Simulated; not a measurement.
# 1T-CaCl2 6 layers, AA: dipole of the cell against applied field, fitted and tested on a withheld row

System: 1T-CaCl2 6 layers, AA, 12 Cl and 6 Ca in the cell. Cell as run: a = 4.077, b = 4.077, c = 49.534 Å, angles 90.0, 90.0, 120.0°, 18 atoms. From the study “6-layer 1T-CaCl2 (AA) in a perpendicular field”.

Method: plane-wave DFT, PBE-D3(BJ), built-in PAW; response to a field along the normal, atoms held. The program's warnings: xc potential rough in thin density. Semilocal functionals give gaps that are too small, and excitons are not included.

Results; the value marked ? is withheld:

| applied field (V/Å) | dipole of the cell (e·Å) |
| --- | --- |
| -0.1 | -0.1687 |
| 0 | 0.0000 |
| 0.1 | 0.1687 |
| 0.2 | ? |
| 0.3 | 0.5061 |

Q: Choose a law, fit it, and give the withheld dipole of the cell (applied field = 0.2 V/Å).

**Law.** In a weak field the induced dipole is proportional to the field, so the points should lie on a straight line whose intercept is the permanent dipole. In symbols, p = c0 + c1 F, with dipole of the cell in e·Å.

**Fit.** Least squares on 4 rows: the means are 0.075 for F and 0.126525 for the value; the sums about the means are Sxx = 0.0875 and Sxy = 0.147612. So c1 = Sxy/Sxx = 1.687 and c0 = 0.126525 − c1 × 0.075 = 0.

| applied field (V/Å) | computed | fit | computed − fit |
| --- | --- | --- | --- |
| -0.1 | -0.1687 | -0.16870 | 0.00000 |
| 0 | 0.0000 | 0.00000 | 0.00000 |
| 0.1 | 0.1687 | 0.16870 | 0.00000 |
| 0.3 | 0.5061 | 0.50610 | 0.00000 |

The slope, 1.69 e Å²/V, is the response of the cell; times 14.40 eV Å it is a polarisability volume α of 24.3 Å³. Over the cell's area of 14.4 Å², 4πα/A = 21.2 Å, which in a slab model is d (1 − 1/ε).

**Prediction.** At applied field = 0.2 V/Å the law predicts 0.33740 e·Å. The computed value is 0.3373 e·Å, 0.00010 below the prediction (under 0.1 % of it). The row lies between fitted rows, so this is an interpolation.

Measured cost of this study's runs, whether or not they are used above (PBE-D3(BJ), CaCl2, 18 atoms, k-mesh 12×12×1, cutoff 420 eV), all on 4 threads of Arm Neoverse V1, shared host:

| run | runs | wall time |
| --- | --- | --- |
| SCF, bands and DOS | 1 | 2 min |
| SCF and bands | 4 | 2.1 to 2.3 min each |

[Hosts, paths, dates, database ids (printed as entryN), source tags and the programs' standing remarks are cut or masked in the printed files.]

[Maps of the electrostatic potential energy from the program leave out the sawtooth potential of an applied field or a dipole correction, so their vacuum need not be flat; planar profiles and work functions include it.]
